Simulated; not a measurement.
## I(V) of V(100) / 5.5 Å vacuum / W(100)

Aim: the current through V(100) / 5.5 Å vacuum / W(100) against voltage, with the density solved under bias.

Main program and level: unnamed code; plane-wave DFT, PBE, PAW files; density and current solved under bias between two reservoirs (Landauer), atoms on ideal sites; PAW set soft_1, in the first sound run; inputs show where later runs differ.

## (1) The structure

The cell holds 30 atoms: 16 V and 14 W. Its edges and angles: a = 3.026 Å, b = 3.026 Å, c = 64.697 Å, α = 90.0°, β = 90.0°, γ = 90.0°. It derives from V and W. Regions: left lead, 16 atoms (16 V); right lead, 14 atoms (14 W). Vacuum lies along c.

## (2) Under bias

The density is solved on a 6×6 mesh with one point along the slab's normal, since vacuum closes the cell; the transmission takes a finer 14×14 mesh, because tunnelling weighs small parts of the zone. The current is taken at 300 K, and the energy step of 0.036 eV resolves that Fermi function; the density is filled with the wider smearing of 0.1 eV, which the coarser mesh needs. The outer part of each lead acts as a reservoir. Both signs of the bias are run because the two electrodes differ.

n

input.yaml reads:

```yaml
crystal:
  lattice:
    - [3.026, 0.0, 0.0]
    - [0.0, 3.026, 0.0]
    - [0.0, 0.0, 64.696647607]
  atoms:
    - { symbol: V, position: [0.0, 0.0, 0.10819726] }
    - { symbol: V, position: [0.5, 0.5, 0.1315833249] }
    - { symbol: V, position: [0.0, 0.0, 0.1549693898] }
    - { symbol: V, position: [0.5, 0.5, 0.1783554547] }
    - { symbol: V, position: [0.0, 0.0, 0.2017415196] }
    - { symbol: V, position: [0.5, 0.5, 0.2251275845] }
    - { symbol: V, position: [0.0, 0.0, 0.2485136494] }
    - { symbol: V, position: [0.5, 0.5, 0.2718997143] }
    - { symbol: V, position: [0.0, 0.0, 0.2952857792] }
    - { symbol: V, position: [0.5, 0.5, 0.3186718441] }
    - { symbol: V, position: [0.0, 0.0, 0.342057909] }
    - { symbol: V, position: [0.5, 0.5, 0.3654439739] }
    - { symbol: V, position: [0.0, 0.0, 0.3888300388] }
    - { symbol: V, position: [0.5, 0.5, 0.4122161037] }
    - { symbol: V, position: [0.0, 0.0, 0.4356021686] }
    - { symbol: V, position: [0.5, 0.5, 0.4589882335] }
    - { symbol: W, position: [0.5, 0.5, 0.5440003664] }
    - { symbol: W, position: [0.0, 0.0, 0.5707543951] }
    - { symbol: W, position: [0.5, 0.5, 0.5975084238] }
    - { symbol: W, position: [0.0, 0.0, 0.6242624526] }
    - { symbol: W, position: [0.5, 0.5, 0.6510164813] }
    - { symbol: W, position: [0.0, 0.0, 0.6777705101] }
    - { symbol: W, position: [0.5, 0.5, 0.7045245388] }
    - { symbol: W, position: [0.0, 0.0, 0.7312785676] }
    - { symbol: W, position: [0.5, 0.5, 0.7580325963] }
    - { symbol: W, position: [0.0, 0.0, 0.7847866251] }
    - { symbol: W, position: [0.5, 0.5, 0.8115406538] }
    - { symbol: W, position: [0.0, 0.0, 0.8382946825] }
    - { symbol: W, position: [0.5, 0.5, 0.8650487113] }
    - { symbol: W, position: [0.0, 0.0, 0.89180274] }
kpoints:
  mp_grid: { grid: [6, 6, 1] }
hamiltonian:
  xc: pbe
  pseudopotentials: { kind: paw, paw: { folder: soft_1 } }
scf:
  occupations: { method: fermi_dirac, width: 0.1 }
  max_iter: 80
output:
  current_voltage:
    leads: [[7, 9], [22, 24]]
    bias: [0.5, -0.5, 1.0, -1.0]
    kmesh: [14, 14]
    de: 0.036
    electrode_ends: [15, 16]
  write_potential: true
  write_density: true
  volumetric_format: npy
  elf: true
```

Command:

```sh
> dft run input.yaml --threads 4 --pin off --max-ram 15360MiB --backend cpu --events-out ev --progress --plain --runs-dir out
```

Numbers of over 12 decimals in the logs are rounded to 6 here.

The log of the run:

```text
Engine: dft, x86_64-unknown-linux-gnu
Pseudopotentials: kind: paw
Pseudopotential: V, paw, valence charge 13, recommended cutoff 420 eV (normal), soft_1/V.paw
Pseudopotential: W, paw, valence charge 14, recommended cutoff 420 eV (normal), soft_1/W.paw
Functional definition: PBE
  parameter kappa = 0.804
  parameter beta = 0.066725
  exchange = pbe_x(kappa = kappa, mu = beta*pi^2/3)
  correlation = pbe_c(beta = beta)
Crystal: 30 atoms, lattice volume = 592.406 Å³
Basis set: ecut = 420 eV, 11409 PW (Γ)
Bands: 243, of which v1, the nominal top of the filled ones, is band 202 counted from 1 (201 counted from 0)
Symmetry: 8 space group operations
Space group: P4mm (ITA 99), of the structure as read, at distance tolerance 8.4e-5 Å
k-points: 10 of 36
Non-local potential: V, projectors of the file, l = 0: 3, l = 1: 2, l = 2: 3, l = 3: 1
Non-local potential: W, projectors of the file, l = 0: 3, l = 1: 2, l = 2: 2, l = 3: 1
PAW form: soft (Blöchl's): semilocal exchange-correlation on the pseudo side does not see the compensation charge
PAW one-centre angular grid: V, 590 points (default); XC on 64 Gauss nodes
PAW one-centre angular grid: W, 590 points (default); XC on 64 Gauss nodes
Initial wavefunctions: pseudopotential atomic-orbital guess
Functional: x = pbe(κ = 0.804, μ = 0.219515), c = pbe(β = 0.066725)
SCF iter   1: F=—  HF=-192025.731177 eV  |F-HF|=—  |Δ(HF+E_count)|=         —  Δρ=9.70e-2  dr2=9.98e3  ethr=3.10e-3  ⟨swp⟩=9.4  Hψ=11357  notcnv=0
preconditioner: auto → LDOS  [metal: Δε(μ)=0.074 eV  Ē_g=3.948 eV  σ=0.100 eV  W_gap=0.18  n_scr=176 (ndim 8)  ℏωp=19.5 eV  f_vac=0.201  D(μ)=16.75/eV (n_scr^D=122)  β→1.0]
SCF iter   2: F=—  HF=-192139.001051 eV  |F-HF|=—  |Δ(HF+E_count)|=    1.13e2  Δρ=2.72e-1  dr2=3.45e4  ethr=3.10e-3  ⟨swp⟩=20.8  Hψ=37681  notcnv=0  defer=7  recentre
SCF iter   3: F=—  HF=-192003.169332 eV  |F-HF|=—  |Δ(HF+E_count)|=    1.36e2  Δρ=8.00e-2  dr2=4.81e3  ethr=3.10e-3  ⟨swp⟩=14.7  Hψ=17579  notcnv=0  defer=17
SCF iter   4: F=—  HF=-191997.165062 eV  |F-HF|=—  |Δ(HF+E_count)|=    6.00e0  Δρ=3.05e-2  dr2=1.27e3  ethr=3.10e-3  ⟨swp⟩=10.1  Hψ=8767  notcnv=0  defer=40
SCF iter   5: F=—  HF=-191995.532382 eV  |F-HF|=—  |Δ(HF+E_count)|=    1.63e0  Δρ=3.16e-2  dr2=2.50e2  ethr=3.10e-3  ⟨swp⟩=12.7  Hψ=8968  notcnv=0  defer=8
SCF iter   6: F=—  HF=-191992.839041 eV  |F-HF|=—  |Δ(HF+E_count)|=    2.69e0  Δρ=2.65e-2  dr2=3.68e2  ethr=3.10e-3  ⟨swp⟩=6.2  Hψ=5117  notcnv=0  defer=4
SCF iter   7: F=—  HF=-191992.933291 eV  |F-HF|=—  |Δ(HF+E_count)|=   9.43e-2  Δρ=3.04e-2  dr2=6.96e2  ethr=3.10e-3  ⟨swp⟩=4.4  Hψ=3853  notcnv=0  defer=2
SCF iter   8: F=—  HF=-191992.889429 eV  |F-HF|=—  |Δ(HF+E_count)|=   4.39e-2  Δρ=2.64e-2  dr2=4.35e2  ethr=3.10e-3  ⟨swp⟩=2.5  Hψ=3047  notcnv=0
SCF iter   9: F=—  HF=-191992.063225 eV  |F-HF|=—  |Δ(HF+E_count)|=   8.26e-1  Δρ=7.93e-3  dr2=5.76e0  ethr=3.10e-3  ⟨swp⟩=4.9  Hψ=4879  notcnv=0  defer=2
SCF iter  10: F=—  HF=-191992.079291 eV  |F-HF|=—  |Δ(HF+E_count)|=   1.61e-2  Δρ=9.63e-3  dr2=5.03e1  ethr=1.43e-3  ⟨swp⟩=3.5  Hψ=3569  notcnv=0  defer=1  recentre
SCF iter  11: F=—  HF=-191992.000433 eV  |F-HF|=—  |Δ(HF+E_count)|=   7.89e-2  Δρ=8.00e-4  dr2=2.98e-1  ethr=1.43e-3  ⟨swp⟩=2.8  Hψ=2675  notcnv=0  defer=1
SCF iter  12: F=—  HF=-191991.998277 eV  |F-HF|=—  |Δ(HF+E_count)|=   2.16e-3  Δρ=3.58e-4  dr2=1.44e-2  ethr=7.37e-5  ⟨swp⟩=3.2  Hψ=3419  notcnv=0  defer=1
SCF iter  13: F=—  HF=-191991.998483 eV  |F-HF|=—  |Δ(HF+E_count)|=   2.07e-4  Δρ=2.42e-4  dr2=3.12e-3  ethr=3.56e-6  ⟨swp⟩=2.6  Hψ=3478  notcnv=0
SCF iter  14: F=—  HF=-191991.998415 eV  |F-HF|=—  |Δ(HF+E_count)|=   6.85e-5  Δρ=5.76e-5  dr2=2.46e-4  ethr=7.73e-7  ⟨swp⟩=2.4  Hψ=3415  notcnv=0
SCF iter  15: F=—  HF=-191991.998423 eV  |F-HF|=—  |Δ(HF+E_count)|=   8.03e-6  Δρ=3.30e-5  dr2=3.85e-5  ethr=6.10e-8  ⟨swp⟩=2.9  Hψ=3351  notcnv=0
SCF iter  16: F=—  HF=-191991.998743 eV  |F-HF|=—  |Δ(HF+E_count)|=   3.20e-4  Δρ=1.19e-5  dr2=3.68e-6  ethr=9.52e-9  ⟨swp⟩=2.6  Hψ=3154  notcnv=0
SCF iter  17: F=—  HF=-191991.998743 eV  |F-HF|=—  |Δ(HF+E_count)|=   2.54e-7  Δρ=3.48e-6  dr2=7.52e-7  ethr=9.12e-10  ⟨swp⟩=3.1  Hψ=3600  notcnv=0
SCF iter  18: F=-191991.998743 eV  HF=-191991.998743 eV  |F-HF|=3.56e-8  |Δ(HF+E_count)|=   3.28e-8  Δρ=1.31e-6  dr2=5.44e-8  ethr=2.48e-11  ⟨swp⟩=18.3  Hψ=13477  notcnv=0
SCF 1 converged in 18 iterations: F = -191991.998743 eV  dr2 = 5.44e-8
  greatest PAW one-centre occupation: 1.000 electrons in one spin orbital (limit 2), on the V atom at site 1 (counted from 0), in its partial waves of l = 0
bias +0 V, iteration  1: dr2 2.02e-1 eV, mean Fermi level 13.4382 eV
bias +0 V, iteration  2: dr2 3.55e-3 eV, mean Fermi level 13.4408 eV
bias +0 V, iteration  3: dr2 1.09e-3 eV, mean Fermi level 13.4399 eV
bias +0 V, iteration  4: dr2 7.56e-5 eV, mean Fermi level 13.4404 eV
bias +0 V, iteration  5: dr2 1.45e-5 eV, mean Fermi level 13.4404 eV
bias +0 V, iteration  6: dr2 3.06e-6 eV, mean Fermi level 13.4405 eV
bias +0 V, iteration  7: dr2 7.74e-8 eV, mean Fermi level 13.4405 eV
bias +0.5 V, iteration  1: dr2 1.04e3 eV, mean Fermi level 13.3530 eV
bias +0.5 V, iteration  2: dr2 6.63e1 eV, mean Fermi level 13.4137 eV
bias +0.5 V, iteration  3: dr2 7.89e0 eV, mean Fermi level 13.4354 eV
bias +0.5 V, iteration  4: dr2 6.27e-2 eV, mean Fermi level 13.4419 eV
bias +0.5 V, iteration  5: dr2 6.63e-4 eV, mean Fermi level 13.4428 eV
bias +0.5 V, iteration  6: dr2 1.50e-4 eV, mean Fermi level 13.4430 eV
bias +0.5 V, iteration  7: dr2 1.05e-4 eV, mean Fermi level 13.4432 eV
bias +0.5 V, iteration  8: dr2 4.15e-6 eV, mean Fermi level 13.4433 eV
bias +0.5 V, iteration  9: dr2 1.27e-6 eV, mean Fermi level 13.4433 eV
bias +0.5 V, iteration 10: dr2 4.17e-7 eV, mean Fermi level 13.4434 eV
bias +0.5 V, iteration 11: dr2 4.54e-8 eV, mean Fermi level 13.4434 eV
bias -0.5 V, iteration  1: dr2 5.69e-1 eV, mean Fermi level 13.4406 eV
bias -0.5 V, iteration  2: dr2 5.75e-2 eV, mean Fermi level 13.4414 eV
bias -0.5 V, iteration  3: dr2 1.16e-2 eV, mean Fermi level 13.4408 eV
bias -0.5 V, iteration  4: dr2 1.34e-3 eV, mean Fermi level 13.4408 eV
bias -0.5 V, iteration  5: dr2 1.67e-4 eV, mean Fermi level 13.4409 eV
bias -0.5 V, iteration  6: dr2 1.39e-6 eV, mean Fermi level 13.4410 eV
bias -0.5 V, iteration  7: dr2 1.56e-6 eV, mean Fermi level 13.4411 eV
bias -0.5 V, iteration  8: dr2 3.70e-7 eV, mean Fermi level 13.4411 eV
bias -0.5 V, iteration  9: dr2 3.76e-8 eV, mean Fermi level 13.4411 eV
bias +1 V, iteration  1: dr2 1.95e0 eV, mean Fermi level 13.4461 eV
bias +1 V, iteration  2: dr2 3.55e-1 eV, mean Fermi level 13.4491 eV
bias +1 V, iteration  3: dr2 1.04e-2 eV, mean Fermi level 13.4488 eV
bias +1 V, iteration  4: dr2 1.01e-3 eV, mean Fermi level 13.4494 eV
bias +1 V, iteration  5: dr2 4.26e-3 eV, mean Fermi level 13.4489 eV
bias +1 V, iteration  6: dr2 1.29e-4 eV, mean Fermi level 13.4493 eV
bias +1 V, iteration  7: dr2 5.69e-6 eV, mean Fermi level 13.4494 eV
bias +1 V, iteration  8: dr2 1.11e-6 eV, mean Fermi level 13.4494 eV
bias +1 V, iteration  9: dr2 9.63e-8 eV, mean Fermi level 13.4495 eV
bias -1 V, iteration  1: dr2 6.33e0 eV, mean Fermi level 13.4423 eV
bias -1 V, iteration  2: dr2 3.46e-1 eV, mean Fermi level 13.4489 eV
bias -1 V, iteration  3: dr2 1.65e-2 eV, mean Fermi level 13.4474 eV
bias -1 V, iteration  4: dr2 1.52e-3 eV, mean Fermi level 13.4469 eV
bias -1 V, iteration  5: dr2 5.26e-4 eV, mean Fermi level 13.4474 eV
bias -1 V, iteration  6: dr2 9.96e-5 eV, mean Fermi level 13.4477 eV
bias -1 V, iteration  7: dr2 2.92e-5 eV, mean Fermi level 13.4478 eV
bias -1 V, iteration  8: dr2 8.63e-6 eV, mean Fermi level 13.4479 eV
bias -1 V, iteration  9: dr2 5.22e-7 eV, mean Fermi level 13.4480 eV
bias -1 V, iteration 10: dr2 2.08e-7 eV, mean Fermi level 13.4480 eV
bias -1 V, iteration 11: dr2 2.90e-8 eV, mean Fermi level 13.4480 eV
transmission: 120 of 1188 steps passed
transmission: 240 of 1188 steps passed
[...]
transmission: 1224 of 1224 steps passed
WARN: The output density's exchange-correlation potential varies sharply where the density is thin. Do not read a vacuum level from v_tot or v_xc, or from such a field of the output density. On a cell that repeats whose density bears no net charge and no dipole along the vacuum's axis use v_es (v_loc + v_h of the components); under efield.dipole_correction with no amplitude use v_es + v_field, which holds any externa [...]
SCF converged after 18 iterations
Free energy (F): -191991.998743 eV
Harris-Foulkes:  -191991.998743 eV  (|F-HF|=3.56e-8)
Internal energy: -191990.727124 eV  (E = F + TS)
E sigma→0 (E₀):  -191991.362934 eV
Entropy (-TS):   -1.271619 eV (-42.387 meV/atom)
Fermi energy:    13.434345 eV
--- Per-component energies (eV) ---
  E_band       = -5871.176692
  E_kinetic    = 10609.972956
  E_local      = -530554.542494  (includes V_loc(G=0)·N_el)
  E_nonlocal   = 948.004332
  E_hartree    = 262167.545944
  E_xc         = -5575.041306
  E_vxc        = -5549.161422  (∫ρ·V_xc dr)
  E_paw        = -138091.534478  (= ΣΔE_a)
  E_vpaw       = -5660.448382  (= ΣTr[D̂ρ^β])
  E_aug_tail   = 0.017981  (compensation charges beyond the density's cutoff)
  E_ewald      = 208504.849939
  E_smearing   = -1.271619  (= −TS)
  E_closure    = -0.000000  (closes the sum)
  Σ components = -191991.998743   (vs F -191991.998743, Δ=0.00e0)
--- Band table (eV; the first three rows and the last of 10) ---
  k-point 0: bands = [... 198 lower, 13.8125, 13.8264, 13.8264, 13.8370, 13.8501, 13.8501, 13.8757, 13.8762, ... 37 higher]
  k-point 1: bands = [... 198 lower, 13.5744, 13.5829, 13.6056, 13.6358, 13.7089, 13.7492, 13.7785, 13.8081, ... 37 higher]
  k-point 2: bands = [... 198 lower, 13.3560, 13.3910, 13.4058, 13.4250, 13.4286, 13.4860, 13.5139, 13.5183, ... 37 higher]
  k-point 9: bands = [... 198 lower, 14.0183, 14.0183, 14.2241, 14.2241, 14.6646, 14.6646, 14.6883, 14.6883, ... 37 higher]
--- Current–voltage curve ---
  leads      : [7, 9] from 7.00 to 29.69 and [22, 24] from 35.20 to 57.70 Å, reservoirs outside 21.44 and 43.38
  electrodes : end at 29.69 and 35.20 Å
  density    : 447 bands, filled at a thermal energy of 1.000e-1 eV; current at 300 K
  bias (V)   current (A)   every other point   every other energy   edges, levels   drop (V)   electrons moved   misfit (meV)   iterations
        +0      0.0000e0            0.0000e0             0.0000e0        0.0000e0     +0.000            0.00e0           40.6   7
      +0.5     3.2017e-6           2.6430e-6            3.2140e-6       1.7621e-8     +0.464           5.18e-3           38.6   11
      -0.5    -2.5600e-6          -1.3890e-6           -2.5855e-6       8.8479e-8     -0.488          -5.64e-3           42.5   9
        +1     6.2111e-6           4.8398e-6            6.1946e-6       1.9077e-7     +0.947           1.08e-2           36.5   9
        -1    -7.1651e-6          -3.9520e-6           -7.1942e-6       2.2245e-7     -0.970          -7.91e-3           42.9   11
  At 0 V the conductance is 6.1250e-6 S, 6.6891e13 S/m².
```

It took 19 min on 4 threads of Intel Xeon Platinum 8375C at 2.90GHz (Ice Lake), shared host; peak memory 6.6 GiB.

This run has no spin polarisation, although V can carry a moment.

Numbers from this step:

```
free energy                               : -191991.9987 eV
energy at zero smearing                   : -191991.3629 eV
Fermi energy                              : 13.43 eV
conductance at 0 V                        : 6.69e13 S/m²
conductance at 0 V per cell               : 0.07905 G₀
current at 0.5 V                          : 3.20e-6 A
voltage drop at 0.5 V                     : 0.4642 V
current at -0.5 V                         : -2.56e-6 A
voltage drop at -0.5 V                    : -0.4878 V
current at 1 V                            : 6.21e-6 A
voltage drop at 1 V                       : 0.9469 V
current at -1 V                           : -7.17e-6 A
voltage drop at -1 V                      : -0.9699 V
cell area                                 : 9.157 Å²
I/V at the lowest positive bias, per cell : 0.08265 G₀
```

Cell area 9.157 Å². Current through one cell, I against bias:

| bias (V) | current through one cell, I (μA) |
| --- | --- |
| -1.000 | -7.17 |
| -0.500 | -2.56 |
| 0.000 | 0 |
| 0.500 | 3.20 |
| 1.000 | 6.21 |

Curves for up to five of the biases; the window between the two Fermi levels is ±V/2. Transmission per spin, zone mean against energy, zero at the mean Fermi level; read off at these points:

| energy (eV) | 0 V | 0.5 V | -0.5 V | 1 V | -1 V |
| --- | --- | --- | --- | --- | --- |
| -0.792 | - | - | - | 0.00154 | 0.0924 |
| -0.684 | - | - | - | 0.00313 | 0.0338 |
| -0.576 | - | - | - | 0.00796 | 0.0629 |
| -0.468 | - | 0.00803 | 0.0347 | 0.0104 | 0.0527 |
| -0.324 | - | 0.0227 | 0.0193 | 0.0341 | 0.0611 |
| -0.252 | 0.0331 | 0.0492 | 0.0339 | 0.0564 | 0.0640 |
| -0.216 | 0.0309 | 0.0582 | 0.0496 | 0.0679 | 0.0624 |
| -0.108 | 0.0590 | 0.0520 | 0.0629 | 0.0715 | 0.0491 |
| -0.036 | 0.0954 | 0.0457 | 0.0710 | 0.0924 | 0.0829 |
| 0.000 | 0.0773 | 0.0654 | 0.0767 | 0.0745 | 0.108 |
| 0.108 | 0.115 | 0.130 | 0.0605 | 0.0984 | 0.110 |
| 0.216 | 0.139 | 0.128 | 0.0783 | 0.0754 | 0.125 |
| 0.324 | - | 0.122 | 0.133 | 0.109 | 0.124 |
| 0.468 | - | 0.147 | 0.139 | 0.137 | 0.132 |
| 0.576 | - | - | - | 0.101 | 0.126 |
| 0.684 | - | - | - | 0.0788 | 0.136 |
| 0.792 | - | - | - | 0.0676 | 0.141 |

The open channels of the leads at 0 V, zone mean by energy, zero at the Fermi level:

| energy (eV) | channels left | channels right |
| --- | --- | --- |
| -0.288 | 2.65 | 1.01 |
| -0.252 | 2.83 | 1.03 |
| -0.216 | 2.93 | 1.21 |
| -0.180 | 2.81 | 1.29 |
| -0.144 | 2.81 | 1.29 |
| -0.108 | 2.73 | 1.28 |
| -0.072 | 2.65 | 1.21 |
| -0.036 | 2.55 | 1.17 |
| 0.000 | 2.42 | 1.31 |
| 0.036 | 2.34 | 1.41 |
| 0.072 | 2.30 | 1.43 |
| 0.108 | 2.28 | 1.41 |
| 0.144 | 2.12 | 1.42 |
| 0.180 | 2.08 | 1.34 |
| 0.216 | 1.91 | 1.30 |
| 0.252 | 1.83 | 1.42 |
| 0.288 | 1.69 | 1.46 |

The Hartree potential energy less that at 0 V, planar mean by z:

| z (Å) | 0.5 V (eV) | -0.5 V (eV) | 1 V (eV) | -1 V (eV) |
| --- | --- | --- | --- | --- |
| 0.0 | 0.00774 | -0.00396 | 0.0190 | 0.0024 |
| 2.5 | 0.136 | -0.133 | 0.276 | -0.255 |
| 5.0 | 0.248 | -0.245 | 0.499 | -0.483 |
| 7.5 | 0.253 | -0.249 | 0.509 | -0.492 |
| 10.0 | 0.253 | -0.249 | 0.509 | -0.493 |
| 12.5 | 0.253 | -0.249 | 0.509 | -0.491 |
| 15.0 | 0.251 | -0.249 | 0.507 | -0.490 |
| 17.5 | 0.246 | -0.247 | 0.499 | -0.487 |
| 20.0 | 0.242 | -0.248 | 0.495 | -0.487 |
| 22.5 | 0.240 | -0.245 | 0.492 | -0.482 |
| 25.0 | 0.239 | -0.248 | 0.485 | -0.491 |
| 27.5 | 0.216 | -0.225 | 0.426 | -0.447 |
| 30.0 | 0.221 | -0.187 | 0.432 | -0.416 |
| 32.5 | -0.113 | 0.0708 | -0.278 | 0.0472 |
| 35.0 | -0.233 | 0.189 | -0.463 | 0.388 |
| 37.5 | -0.221 | 0.213 | -0.450 | 0.416 |
| 40.0 | -0.226 | 0.239 | -0.454 | 0.481 |
| 42.5 | -0.225 | 0.241 | -0.454 | 0.482 |
| 45.0 | -0.225 | 0.244 | -0.456 | 0.489 |
| 47.5 | -0.234 | 0.248 | -0.470 | 0.498 |
| 50.0 | -0.242 | 0.247 | -0.481 | 0.499 |
| 52.5 | -0.245 | 0.249 | -0.488 | 0.503 |
| 55.0 | -0.247 | 0.251 | -0.491 | 0.507 |
| 57.5 | -0.246 | 0.250 | -0.490 | 0.506 |
| 60.0 | -0.225 | 0.229 | -0.448 | 0.466 |
| 62.5 | -0.105 | 0.110 | -0.207 | 0.229 |

Valence density in the ca plane at fractional y = 0.000, with atoms of V and W within 0.2 Å of it. It is the smooth field of the valence electrons, not physical close to the nuclei.

Ten steps, logarithmic in the rise over the least value, from '0' (0 e/Å³) to '9' (15 e/Å³), each cell a mean:
```
58985212479862111000000000001112477763222357
35653222246532111000000000001122356643222245
22222212222222111000000000011122223322222223
22222221211122111000000000011222222222222222
22222212222222111000000000011222222222222222
23432222234322111000000000001122234432222234
47874222368752111000000000001112367753222257
59985212489963111000000000001112477774222367
```
Columns run along c (16.0 Å, from fractional 0.38 to 0.63 of the cell), rows up along a (3.0 Å). Atoms in or near the plane, at fractional coordinates: V at (0.39, 0.00), V at (0.44, 0.00), W at (0.57, 0.00), W at (0.62, 0.00).

Electrostatic potential energy in the ca plane at fractional y = 0.000, with atoms of V and W within 0.2 Å of it. With pseudopotentials it is smooth inside the atoms' cores, unlike the true potential.

Ten even steps from '0' (-30 eV) to '9' (18 eV), each cell a mean:
```
30003898510027999999999999999998400005898620
63136899741258999999999999999998731147899851
88788999987789999999999999999999876678999886
99999999999999999999999999999889998899988998
98899999998899999999999999999999988889989988
85468999864578999999999999999999853368999874
41015898620037999999999999999998510026899730
20102898401016999999999999999998300004898610
```
Columns run along c (16.0 Å, from fractional 0.38 to 0.63 of the cell; values clipped at the 3rd and 97th percentile), rows up along a (3.0 Å). Atoms in or near the plane, at fractional coordinates: V at (0.39, 0.00), V at (0.44, 0.00), W at (0.57, 0.00), W at (0.62, 0.00).

ELF in the ca plane at fractional y = 0.000, with atoms of V and W within 0.2 Å of it. It is the smooth field of the valence electrons, not physical close to the nuclei.

Values, 5 rows by 16 columns, each cell a mean:
```
0.50 0.40 0.34 0.49 0.42 0.48 0.54 0.15 0.08 0.25 0.38 0.33 0.56 0.39 0.37 0.45
0.25 0.29 0.48 0.25 0.29 0.48 0.34 0.12 0.09 0.31 0.38 0.41 0.28 0.38 0.45 0.35
0.40 0.45 0.47 0.40 0.46 0.44 0.26 0.10 0.10 0.34 0.40 0.43 0.30 0.48 0.42 0.44
0.27 0.27 0.45 0.27 0.27 0.50 0.40 0.13 0.09 0.29 0.38 0.39 0.39 0.36 0.45 0.36
0.56 0.45 0.29 0.54 0.46 0.45 0.57 0.16 0.08 0.24 0.38 0.31 0.47 0.40 0.33 0.44
```
Columns run along c (16.0 Å, from fractional 0.38 to 0.63 of the cell), rows up along a (3.0 Å). Atoms in or near the plane, at fractional coordinates: V at (0.39, 0.00), V at (0.44, 0.00), W at (0.57, 0.00), W at (0.62, 0.00).

The biased cycles converged, and the potential of a lead differs from one period to the next by at most 43 meV, within some hundredths of an eV as wanted.

By hand: at 1 V the transmission averages 0.0790 per spin between −V/2 and V/2, so I ≈ G0 T V = 7.748×10⁻⁵ S × 0.0790 × 1 V = 6.1e-6 A, against 6.2e-6 A from the program's sum.

## (3) Slope of the curve

e

This step: plane-wave DFT, PBE, PAW files; density and current solved under bias between two reservoirs (Landauer), differences of the sweep; PAW set soft_1.

The dI/dV by differences by bias:

| bias (V) | dI/dV by differences (G0 a cell) |
| --- | --- |
| -0.750 | 0.119 |
| -0.250 | 0.0661 |
| 0.250 | 0.0826 |
| 0.750 | 0.0777 |

Rectification, by row:

| \|V\| (V) | I(+V) / \|I(-V)\| |
| --- | --- |
| 0.5 | 1.251 |
| 1 | 0.8669 |

(Part 1 of 2 ends here.)

[Logs are printed without paths, hosts, clocks, repeated set-up lines and the standing remarks that a program may print on its own settings, such as how far it seeks lower states.]

[Hosts, paths, dates, database ids (printed as entryN), source tags and the programs' standing remarks are cut or masked in the printed files.]
